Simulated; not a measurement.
# 1T-MnF2 monolayer in a perpendicular field, part 2 of 2

Aim: how the 1T-MnF2 monolayer screens a field along its normal, and what the field does to its bands. A positive field points along +c.

Plane-wave DFT, PBE-D3(BJ), built-in PAW (set soft_1); PAW set soft_1.

So far, gap on the k-mesh (eV): step 2 (relaxation) 2.32.

## 3. Atoms held, field 0

A sawtooth potential applies the field, turning back in the middle of the vacuum. With the dipole correction the typed value is the field outside the slab. The induced dipole is small, so the SCF threshold is tight.

The cell differs from the one that the last finished run ended in (c 35.575 → 19.940 Å).

The input, input.yaml:

```yaml
crystal:
  lattice:
    - [3.323716436, 0.0, 0.0]
    - [-1.661858218, 2.8784228685, 0.0]
    - [0.0, 0.0, 19.9403620431]
  atoms:
    - { symbol: F, position: [0.6666666667, 0.3333333333, 0.4513458673], spin: 0.1 }
    - { symbol: Mn, position: [0.0, 0.0, 0.5], spin: 4.22 }
    - { symbol: F, position: [0.3333333333, 0.6666666667, 0.5486541327], spin: 0.1 }
magnetization:
  spin_polarized: true
kpoints:
  mp_grid: { grid: [18, 18, 1] }
  band_path:
    path: [[0, 0, 0], [0.5, 0, 0], [0.33333333, 0.33333333, 0], [0, 0, 0]]
    npoints: 16
hamiltonian:
  xc: pbe
  dispersion: d3bj
  pseudopotentials: { kind: paw, paw: { folder: soft_1 } }
scf:
  occupations: { method: fermi_dirac, width: 0.02585 }
  convergence: { dr2_threshold: 1.0e-10 }
efield:
  axis: 3
  dipole_correction: true
  ramp_position: 0.97
  ramp_width: 0.06
  amplitude: 0
output:
  dos: { projected: true, e_range: [-6, 5] }
  write_potential: true
  write_density: true
  volumetric_format: npy
  elf: true
```

Run with:

```
> dft run input.yaml --threads 2 --pin off --max-ram 3072MiB --backend cpu --events-out ev --progress --plain --runs-dir out
```

Numbers of over 12 decimals in the logs are rounded to 6 here.

Log:

```text
[...]
Crystal: 3 atoms, lattice volume = 190.771 Å³
Basis set: ecut = 420 eV, 3823 PW (Γ)
Bands: 21, of which v1, the nominal top of the filled ones, is band 15 counted from 1 (14 counted from 0)
Symmetry: 6 space group operations
k-points: 37 of 324 (time reversal used)
[...]
Starting moments: Σ|m| = 4.42 μB on 3 of 3 sites
[...]
SCF iter   1: F=—  HF=-5514.183432 eV  |F-HF|=—  |Δ(HF+E_count)|=         —  Δρ=3.60e-2 (↑3.60e-2 ↓2.19e-2)  dr2=2.18e0  dr2_m=9.34e-1  M=5.000 μB ∫|m|=5.000 μB  β_m=1.00  ethr=3.10e-3  p=0.000 e·Å  D=8.65e-14 V/Å  ΔV_dip=-0.00 eV  dr2_dipole=5.24e-10  V_vac-E_F(+/−)=5.27/5.27 eV  ⟨swp⟩=6.7  Hψ=7947  notcnv=0
[...]
efield: sawtooth ramp at fractional position 0.9700 (set: `efield.ramp_position`, or a place that a band, a saddle search or an elastic batch's reference lends), width 0.0600; the density the first Hamiltonian is built on has a dipole p = 0.000 e·Å; the dipole correction subtracts the counter field D = 8.65e-14 V/Å, which shifts the + side's vacuum level by -0.00 eV against the − side's; the planar-averaged density in the ramp window peaks in size at 6.6e-7 e/Å³
[...]
SCF iter   2: F=—  HF=-5515.636123 eV  |F-HF|=—  |Δ(HF+E_count)|=    1.45e0  Δρ=8.27e-3 (↑7.66e-3 ↓8.27e-3)  dr2=4.25e-1  dr2_m=1.17e-3  M=5.000 μB ∫|m|=5.001 μB  β_m=1.00  ethr=3.10e-3  p=-0.000 e·Å  D=-9.46e-6 V/Å  ΔV_dip=0.00 eV  dr2_dipole=3.32e-10  V_vac-E_F(+/−)=4.81/4.81 eV  ⟨swp⟩=2.0  Hψ=3229  notcnv=0  defer=137  κ⁻¹=1.0e0(r=1)
density mixer auto → broyden: gapped, with few screened modes (density of states about μ 0.11 of a free-electron gas's, 12 screened modes)
SCF iter   3: F=—  HF=-5516.512168 eV  |F-HF|=—  |Δ(HF+E_count)|=   8.76e-1  Δρ=4.43e-3 (↑4.27e-3 ↓4.43e-3)  dr2=1.04e-1  dr2_m=9.29e-5  M=5.000 μB ∫|m|=5.001 μB  β_m=1.00  ethr=1.47e-3  p=0.000 e·Å  D=2.31e-8 V/Å  ΔV_dip=-0.00 eV  dr2_dipole=2.57e-12  V_vac-E_F(+/−)=4.62/4.62 eV  ⟨swp⟩=2.2  Hψ=2510  notcnv=0  defer=137  κ⁻¹=4.6e-2(r=2)
[...]
SCF iter  13: F=-5517.014446 eV  HF=-5517.014446 eV  |F-HF|=3.64e-12  |Δ(HF+E_count)|=  1.44e-10  Δρ=4.42e-8 (↑4.34e-8 ↓4.42e-8)  dr2=9.29e-12  dr2_m=1.48e-13  M=5.000 μB ∫|m|=5.001 μB  ethr=1.00e-12  p=-0.000 e·Å  D=-5.86e-9 V/Å  ΔV_dip=0.00 eV  dr2_dipole=2.23e-16  V_vac-E_F(+/−)=4.57/4.57 eV  ⟨swp⟩=5.4  Hψ=5681  notcnv=0
SCF 1 converged in 13 iterations: F = -5517.014446 eV  dr2 = 9.29e-12
[...]
this state was not tested for a lower state beside it, because the mixer in use, unlike msr1, does not test its closes by its own steps (another_mixer; see scf.mixing.algorithm and scf.lower_state_search)
NSCF: frozen V_eff on 49 k-points
efield: sawtooth ramp at fractional position 0.9700 (kept from the solve that this one continues, or follows in the run), width 0.0600; the density the first Hamiltonian is built on has a dipole p = -0.000 e·Å; the dipole correction subtracts the counter field D = -5.86e-9 V/Å, which shifts the + side's vacuum level by +0.00 eV against the − side's; the planar-averaged density in the ramp window peaks in size at 7.7e-7 e/Å³
SCF converged after 13 iterations
Magnetization: 5.0000 μB (17.0000 up, 12.0000 down)
Absolute magnetization: 5.0009 μB (∫|ρ↑−ρ↓|, with the PAW one-centre terms)
[...]
Per-site moments (μB) at R_I (Å): [(0.104590, 0.886982), (4.220711, 0.886982), (0.104590, 0.886982)]
Free energy (F): -5517.014446 eV
[...]
Internal energy: -5517.014446 eV  (E = F + TS)
E sigma→0 (E₀):  -5517.014446 eV
Fermi energy:    -2.024094 eV
Dipole field:    D = 0.000000 V/Å  (p = 0.000000 e·Å, saw-weighted, corrected)
Work function:   Φ+ = 4.5694 eV   Φ− = 4.5695 eV
Levels:          The Fermi level and band energies are counted from a zero that moves with the ramp; work functions are not
[...]
--- Band table (eV; the first three rows and the last of 74) ---
  k-point 0 ↑: bands = [... 11 lower, -7.4575, -5.0754, -5.0754, -4.5446, -3.2012, -3.2012, -0.8809, 1.3870, ... 2 higher]
  k-point 1 ↑: bands = [... 11 lower, -7.4404, -5.0610, -5.0550, -4.5485, -3.2423, -3.2115, -0.7858, 1.4556, ... 2 higher]
  k-point 2 ↑: bands = [... 11 lower, -7.3963, -5.0264, -5.0003, -4.5633, -3.3537, -3.2398, -0.5095, 1.6526, ... 2 higher]
  k-point 36 ↓: bands = [... 11 lower, -7.5157, -0.6343, -0.3748, -0.3748, 0.3720, 0.3720, 6.0057, 6.5006, ... 2 higher]
```

The job ended after 17 s (2 threads of Intel Xeon Platinum 8488C (Sapphire Rapids), shared host; peak memory 0.65 GiB; 33 s of CPU time).

The column dr2 measures how far the density is from self-consistency, as an energy; F and HF (Harris–Foulkes) agree once it is small.

This step gave:

```yaml
dipole_along_the_normal: 1.55e-8 e·Å
gap_along_the_path: 2.320 eV
ionisation_energy_upper_face: 5.747 eV
electron_affinity_upper_face: 3.426 eV
gap_the_smaller_of_path_and_mesh: 2.320 eV
```

Running mean over a fixed 2.5 Å (it still follows the layers) of the planar mean; the ramp of the sawtooth is left out. Electron's electrostatic potential energy less the Fermi level against z:

| z (Å) | electron's electrostatic potential energy less the Fermi level (eV) |
| --- | --- |
| 3.0 | 4.57 |
| 3.5 | 4.57 |
| 4.0 | 4.57 |
| 4.5 | 4.57 |
| 5.0 | 4.57 |
| 5.5 | 4.57 |
| 6.0 | 4.57 |
| 6.5 | 4.55 |
| 7.0 | 4.45 |
| 7.5 | 3.61 |
| 8.0 | 1.53 |
| 8.5 | -1.54 |
| 9.0 | -5.16 |
| 9.5 | -8.00 |
| 10.0 | -9.13 |
| 10.5 | -7.73 |
| 11.0 | -4.75 |
| 11.5 | -1.13 |
| 12.0 | 1.83 |
| 12.5 | 3.78 |
| 13.0 | 4.47 |
| 13.5 | 4.55 |
| 14.0 | 4.57 |
| 14.5 | 4.57 |
| 15.0 | 4.57 |
| 15.5 | 4.57 |
| 16.0 | 4.57 |
| 16.5 | 4.57 |
| 17.0 | 4.57 |

The density of states has structure finer than the step of the table below, so its rows give means over 0.2 eV, whole bins alone (the curve runs from -6 to 3.13 eV). Peaks (eV: height): total -5.86: 12.7, -2.97: 9.28, -2.77: 11.0, -2.72: 16.9, 1.36: 9.59, 1.55: 18.9, 2.24: 11.2; up -5.31: 5.50, -2.97: 9.28, -2.77: 11.0, -2.72: 16.9, -1.86: 6.25, -1.34: 4.79; down -5.86: 11.5, -5.78: 6.48, 1.36: 9.47, 1.55: 18.8, 1.77: 6.85, 2.24: 11.1, 2.68: 5.29.

Density of states against energy, zero at the Fermi level of the run, which the smearing sets inside the gap; means over each step; values in states/eV a cell:

| energy (eV) | total | up | down |
| --- | --- | --- | --- |
| -5.8 | 6.17 | 1.27 | 4.91 |
| -5.6 | 4.95 | 1.71 | 3.24 |
| -5.4 | 4.14 | 2.35 | 1.79 |
| -5.2 | 2.93 | 0.275 | 2.66 |
| -5.0 | 0.202 | 0 | 0.202 |
| -4.8 | 0 | 0 | 0 |
| -4.6 | 0 | 0 | 0 |
| -4.4 | 0 | 0 | 0 |
| -4.2 | 0 | 0 | 0 |
| -4.0 | 0 | 0 | 0 |
| -3.8 | 0 | 0 | 0 |
| -3.6 | 0 | 0 | 0 |
| -3.4 | 0 | 0 | 0 |
| -3.2 | 0 | 0 | 0 |
| -3.0 | 4.10 | 4.10 | 0 |
| -2.8 | 7.25 | 7.25 | 0 |
| -2.6 | 3.91 | 3.91 | 0 |
| -2.4 | 0 | 0 | 0 |
| -2.2 | 0 | 0 | 0 |
| -2.0 | 0.183 | 0.183 | 0 |
| -1.8 | 3.46 | 3.46 | 0 |
| -1.6 | 1.85 | 1.85 | 0 |
| -1.4 | 3.21 | 3.21 | 0 |
| -1.2 | 0.954 | 0.954 | 0 |
| -1.0 | 0 | 0 | 0 |
| -0.8 | 0 | 0 | 0 |
| -0.6 | 0 | 0 | 0 |
| -0.4 | 0 | 0 | 0 |
| -0.2 | 0 | 0 | 0 |
| 0.0 | 0 | 0 | 0 |
| 0.2 | 0 | 0 | 0 |
| 0.4 | 0 | 0 | 0 |
| 0.6 | 0 | 0 | 0 |
| 0.8 | 0 | 0 | 0 |
| 1.0 | 0 | 0 | 0 |
| 1.2 | 1.70 | 0.0768 | 1.62 |
| 1.4 | 5.00 | 0.124 | 4.88 |
| 1.6 | 5.84 | 0.125 | 5.72 |
| 1.8 | 3.72 | 0.133 | 3.59 |
| 2.0 | 0.135 | 0.135 | 0 |
| 2.2 | 2.90 | 0.142 | 2.76 |
| 2.4 | 3.17 | 0.145 | 3.03 |
| 2.6 | 3.84 | 0.151 | 3.68 |
| 2.8 | 1.04 | 0.156 | 0.886 |
| 3.0 | 0.329 | 0.161 | 0.168 |

Projected DOS per atom over height of the atomic layer and energy from the Fermi level. Layers: F Mn F from below.

Values in states/eV, 22 rows by 3 columns, each cell a mean:
```
0.0 0.3 0.0
0.2 2.9 0.2
0.1 1.6 0.1
0.1 3.8 0.1
0.1 3.3 0.1
0.0 0.0 0.0
0.0 0.0 0.0
0.0 0.0 0.0
0.0 0.0 0.0
0.0 0.0 0.0
0.2 1.1 0.2
0.3 1.9 0.3
0.1 0.7 0.1
0.1 0.9 0.1
0.2 5.8 0.2
0.0 0.0 0.0
0.0 0.0 0.0
0.0 0.0 0.0
0.0 0.0 0.0
0.4 0.0 0.4
2.0 0.1 2.0
2.6 0.3 2.6
```
Columns: height of the atomic layer (Å) from 9 to 10.9; rows upwards: energy from the Fermi level (eV) from -5.96 to 3.13.

Projected DOS per atom, spin up over height of the atomic layer and energy from the Fermi level. Layers: F Mn F from below.

Ten even steps from '0' (0.0 states/eV) to '9' (5.8 states/eV), each cell a mean:
```
000
000
000
000
000
000
000
000
000
000
010
030
010
010
090
000
000
000
000
000
101
101
```
Columns: height of the atomic layer (Å) from 9 to 10.9; rows upwards: energy from the Fermi level (eV) from -5.96 to 3.13.

Projected DOS per atom, spin down over height of the atomic layer and energy from the Fermi level. Layers: F Mn F from below.

Values in states/eV, 22 rows by 3 columns, each cell a mean:
```
0.02 0.22 0.02
0.17 2.82 0.17
0.07 1.48 0.07
0.04 3.73 0.04
0.05 3.22 0.05
0.00 0.00 0.00
0.00 0.00 0.00
0.00 0.00 0.00
0.00 0.00 0.00
0.00 0.00 0.00
0.00 0.00 0.00
0.00 0.00 0.00
0.00 0.00 0.00
0.00 0.00 0.00
0.00 0.00 0.00
0.00 0.00 0.00
0.00 0.00 0.00
0.00 0.00 0.00
0.00 0.00 0.00
0.44 0.01 0.44
1.16 0.06 1.16
1.80 0.18 1.80
```
Columns: height of the atomic layer (Å) from 9 to 10.9; rows upwards: energy from the Fermi level (eV) from -5.96 to 3.13.

Deep bands are left out, so band numbers here count from the lowest band kept and differ from the log's. Electronic bands along the path, in eV, zero at the Fermi level of the run, which the smearing sets inside the gap; # counts the bands kept:

| point | up #9 | up #10 | up #11 | up #12 | down #7 | down #8 | down #9 | down #10 |
| --- | --- | --- | --- | --- | --- | --- | --- | --- |
| Γ | -2.52 | -1.18 | -1.18 | 1.14 | 1.39 | 1.39 | 1.43 | 2.32 |
| halfway | -2.65 | -1.70 | -1.31 | 2.81 | 1.29 | 1.60 | 1.65 | 2.30 |
| M | -2.73 | -1.89 | -1.34 | 5.84 | 1.21 | 1.55 | 1.87 | 2.24 |
| halfway | -2.70 | -1.87 | -1.51 | 6.07 | 1.33 | 1.54 | 1.80 | 2.29 |
| K | -2.64 | -1.75 | -1.75 | 6.44 | 1.39 | 1.65 | 1.65 | 2.40 |
| halfway | -2.71 | -1.72 | -1.43 | 3.29 | 1.38 | 1.49 | 1.72 | 2.34 |
| Γ | -2.52 | -1.18 | -1.18 | 1.14 | 1.39 | 1.39 | 1.43 | 2.32 |

Spin density in the ca plane at fractional y = 0.000, with atoms of Mn within 0.2 Å of it.

Values in units of 1e0 e/Å³, 5 rows by 16 columns, each cell a mean:
```
0.0 0.0 0.0 0.0 0.0 0.0 0.0 0.1 2.4 0.5 0.0 0.0 0.0 0.0 0.0 0.0
0.0 0.0 0.0 0.0 0.0 0.0 0.0 0.0 0.1 0.0 0.0 0.0 0.0 0.0 0.0 0.0
0.0 0.0 0.0 0.0 0.0 0.0 0.0 0.0 0.0 0.0 0.0 0.0 0.0 0.0 0.0 0.0
0.0 0.0 0.0 0.0 0.0 0.0 0.0 0.0 0.3 0.1 0.0 0.0 0.0 0.0 0.0 0.0
0.0 0.0 0.0 0.0 0.0 0.0 0.0 0.1 4.0 0.8 0.0 0.0 0.0 0.0 0.0 0.0
```
Columns run along c (16.0 Å, from fractional 0.07 to 0.88 of the cell), rows up along a (3.3 Å). Atoms in or near the plane, at fractional coordinates: Mn at (0.50, 0.00).

Valence density in the ca plane at fractional y = 0.000, with atoms of Mn within 0.2 Å of it. It is the smooth field of the valence electrons, not physical close to the nuclei.

Ten steps, logarithmic in the rise over the least value, from '0' (0 e/Å³) to '9' (23 e/Å³), each cell a mean:
```
00000000000000000000026986200000000000000000
00000000000000000000013553100000000000000000
00000000000000000000011111100000000000000000
00000000000000000000111111110000000000000000
00000000000000000000111111110000000000000000
00000000000000000000111111110000000000000000
00000000000000000000012332100000000000000000
00000000000000000000015774100000000000000000
00000000000000000000027996200000000000000000
```
Columns run along c (16.0 Å, from fractional 0.07 to 0.88 of the cell), rows up along a (3.3 Å). Atoms in or near the plane, at fractional coordinates: Mn at (0.50, 0.00).

ELF in the ca plane at fractional y = 0.000, with atoms of Mn within 0.2 Å of it. It is the smooth field of the valence electrons, not physical close to the nuclei.

Values, 5 rows by 16 columns, each cell a mean:
```
0.00 0.00 0.00 0.00 0.00 0.00 0.01 0.11 0.51 0.25 0.03 0.00 0.00 0.00 0.00 0.00
0.00 0.00 0.00 0.00 0.00 0.00 0.06 0.23 0.13 0.20 0.14 0.01 0.00 0.00 0.00 0.00
0.00 0.00 0.00 0.00 0.00 0.00 0.11 0.43 0.13 0.37 0.25 0.02 0.00 0.00 0.00 0.00
0.00 0.00 0.00 0.00 0.00 0.00 0.04 0.14 0.20 0.15 0.09 0.01 0.00 0.00 0.00 0.00
0.00 0.00 0.00 0.00 0.00 0.00 0.01 0.13 0.61 0.31 0.03 0.00 0.00 0.00 0.00 0.00
```
Columns run along c (16.0 Å, from fractional 0.07 to 0.88 of the cell), rows up along a (3.3 Å). Atoms in or near the plane, at fractional coordinates: Mn at (0.50, 0.00).

The gap is 2.32 eV, with the valence edge 5.75 eV and the conduction edge 3.43 eV under the upper vacuum level.

## 4. Single point, field 0.1 V/Å

Edit input.yaml of step 3 so:

```diff
@@ -26,7 +26,6 @@
   dipole_correction: true
-  ramp_position: 0.97
-  ramp_width: 0.06
-  amplitude: 0
+  ramp_position: 0.9248
+  ramp_width: 0.1504
+  amplitude: 0.1
 output:
-  dos: { projected: true, e_range: [-6, 5] }
   write_potential: true
@@ -34,2 +33 @@
   volumetric_format: npy
-  elf: true
```

Log:

```text
[...]
Crystal: 3 atoms, lattice volume = 190.771 Å³
Basis set: ecut = 420 eV, 3823 PW (Γ)
Bands: 21, of which v1, the nominal top of the filled ones, is band 15 counted from 1 (14 counted from 0)
Symmetry: 6 space group operations
k-points: 37 of 324 (time reversal used)
[...]
Starting moments: Σ|m| = 4.42 μB on 3 of 3 sites
[...]
k-point 1 ↑: bands = [... 11 lower, -7.4403, -5.0613, -5.0552, -4.5488, -3.2425, -3.2117, -0.7882, 1.4335, ... 2 higher]
  k-point 2 ↑: bands = [... 11 lower, -7.3962, -5.0266, -5.0006, -4.5636, -3.3539, -3.2400, -0.5121, 1.6287, ... 2 higher]
  k-point 36 ↓: bands = [... 11 lower, -7.4963, -0.6346, -0.3759, -0.3742, 0.3709, 0.3726, 5.9955, 6.5033, ... 2 higher]
[key lines of the parts left out:]
SCF converged after 13 iterations
Magnetization: 5.0000 μB (17.0000 up, 12.0000 down)
Free energy (F): -5517.015071 eV
Fermi energy:    -2.024739 eV
Dipole field:    D = 0.011864 V/Å  (p = 0.012508 e·Å, saw-weighted, corrected)
```

It took 17 s on 2 threads; peak memory 0.65 GiB; 32 s of CPU time.

The dipole is 0.0125 e·Å, and the gap 2.318 eV.

## 5. Single point, field -0.1 V/Å

Edit input.yaml of step 4 so:

```diff
@@ -28,3 +28,3 @@
   ramp_width: 0.1504
-  amplitude: 0.1
+  amplitude: -0.1
 output:
```

Log:

```text
[...]
Crystal: 3 atoms, lattice volume = 190.771 Å³
Basis set: ecut = 420 eV, 3823 PW (Γ)
Bands: 21, of which v1, the nominal top of the filled ones, is band 15 counted from 1 (14 counted from 0)
Symmetry: 6 space group operations
k-points: 37 of 324 (time reversal used)
[...]
Starting moments: Σ|m| = 4.42 μB on 3 of 3 sites
[...]
k-point 1 ↑: bands = [... 11 lower, -7.4403, -5.0613, -5.0552, -4.5488, -3.2425, -3.2117, -0.7882, 1.4335, ... 2 higher]
  k-point 2 ↑: bands = [... 11 lower, -7.3962, -5.0266, -5.0006, -4.5636, -3.3539, -3.2400, -0.5121, 1.6287, ... 2 higher]
  k-point 36 ↓: bands = [... 11 lower, -7.4963, -0.6346, -0.3759, -0.3742, 0.3709, 0.3726, 5.9955, 6.5033, ... 2 higher]
[key lines of the parts left out:]
SCF converged after 13 iterations
Magnetization: 5.0000 μB (17.0000 up, 12.0000 down)
Free energy (F): -5517.015071 eV
Fermi energy:    -2.024739 eV
Dipole field:    D = -0.011864 V/Å  (p = -0.012508 e·Å, saw-weighted, corrected)
```

Run time: 18 s. Hardware: 2 threads; peak memory 0.66 GiB.

The dipole is -0.0125 e·Å, and the gap 2.318 eV.

## 6. Response, atoms held

This step: plane-wave DFT, PBE-D3(BJ), built-in PAW (set soft_1); response to a field along the normal, atoms held; PAW set soft_1.

The dipoles give the slope, and the difference of two potentials shows where the field is screened.

Numbers from this step:

```yaml
equivalent_conductor_thickness_p_eps_0ae: 2.366 Å
distance_between_the_outer_atoms: 1.940 Å
```

The dipole of the cell by applied field:

| applied field (V/Å) | dipole of the cell (e·Å) |
| --- | --- |
| -0.1000 | -0.0125 |
| 0.0000 | 1.5e-8 |
| 0.1000 | 0.0125 |

The total moment stays at 5 μB for applied field from -0.1 to 0.1 V/Å.

Local field over the applied field, running mean. From the potentials at -0.1 and 0.1 V/Å; running mean over 2.5 Å. Local field over applied field against z:

z (Å), local field over applied field and a bar from the least value:
```
      4.5      1.000 ##############################
      5.0      1.000 ##############################
      5.5      0.999 ##############################
      6.0      0.995 ##############################
      6.5      0.983 #############################
      7.0      0.946 ############################
      7.5      0.861 ########################
      8.0      0.739 ##################
      8.5      0.596 ############
      9.0      0.462 ######
      9.5      0.354 ##
     10.0      0.320 
     10.5      0.363 ##
     11.0      0.477 #######
     11.5      0.613 #############
     12.0      0.755 ###################
     12.5      0.874 ########################
     13.0      0.953 ############################
     13.5      0.985 #############################
     14.0      0.996 ##############################
     14.5      0.999 ##############################
     15.0      1.000 ##############################
     15.5      1.000 ##############################
```

Electrons, planar mean, per unit field. Table of induced electron density by z:

| z (Å) | induced electron density (e/Å³ per V/Å) |
| --- | --- |
| 4.14 | 9.4e-8 |
| 4.58 | 3.5e-7 |
| 4.87 | 7.5e-7 |
| 5.32 | 2.5e-6 |
| 5.76 | 8.6e-6 |
| 6.20 | 2.9e-5 |
| 6.50 | 6.3e-5 |
| 6.94 | 2.0e-4 |
| 7.39 | 5.8e-4 |
| 7.83 | 0.00151 |
| 8.12 | 0.00252 |
| 8.57 | 0.00280 |
| 9.01 | 0.00181 |
| 9.31 | 0.00149 |
| 9.75 | -3.4e-4 |
| 10.19 | 3.4e-4 |
| 10.63 | -0.00149 |
| 10.93 | -0.00181 |
| 11.37 | -0.00280 |
| 11.82 | -0.00252 |
| 12.11 | -0.00151 |
| 12.55 | -5.8e-4 |
| 13.00 | -2.0e-4 |
| 13.44 | -6.3e-5 |
| 13.74 | -2.9e-5 |
| 14.18 | -8.6e-6 |
| 14.62 | -2.5e-6 |
| 15.07 | -7.5e-7 |
| 15.36 | -3.5e-7 |
| 15.80 | -9.4e-8 |

By hand: between -0.1 and 0.1 V/Å the dipole changes by 0.02502 e·Å, a slope of 0.1251 e·Å²/V. A perfect conductor of thickness t has p = ε₀AEt, so t = 180.95 × 0.1251 / 9.567 = 2.37 Å (e/ε₀ = 180.95 V·Å, A in Å²).

The induced dipole is that of a conductor 2.37 Å thick.

## 7. Outcome

```
gap without field                          : 2.32 eV
ionisation energy, upper face              : 5.75 eV
electron affinity, upper face              : 3.43 eV
equivalent conductor thickness, atoms held : 2.37 Å
```

What this shows: The induced dipole equals that of a perfect conductor 2.37 Å thick, while the outer atoms lie 1.94 Å apart; an out-of-plane ε follows only once a thickness t is chosen, by 1 − 1/ε = 2.37 Å / t. The gap stays within 0.01 eV of 2.32 eV over the fields run, up to 0.1 V/Å in size. Semilocal functionals give gaps that are too small, and excitons are not included. The magnetic order is the one reached from the typed start; other orders were not compared.

[Logs are printed without paths, hosts, clocks, repeated set-up lines and the standing remarks that a program may print on its own settings, such as how far it seeks lower states.]

[Hosts, paths, dates, database ids (printed as entryN), source tags and the programs' standing remarks are cut or masked in the printed files.]

[Maps of the electrostatic potential energy from the program leave out the sawtooth potential of an applied field or a dipole correction, so their vacuum need not be flat; planar profiles and work functions include it.]

[The density of states shown here was stored with 400 of the rows of the run's finer table, so its peaks can read low, often by over a quarter, or be missed, and its means over a window can be off by a tenth or more.]
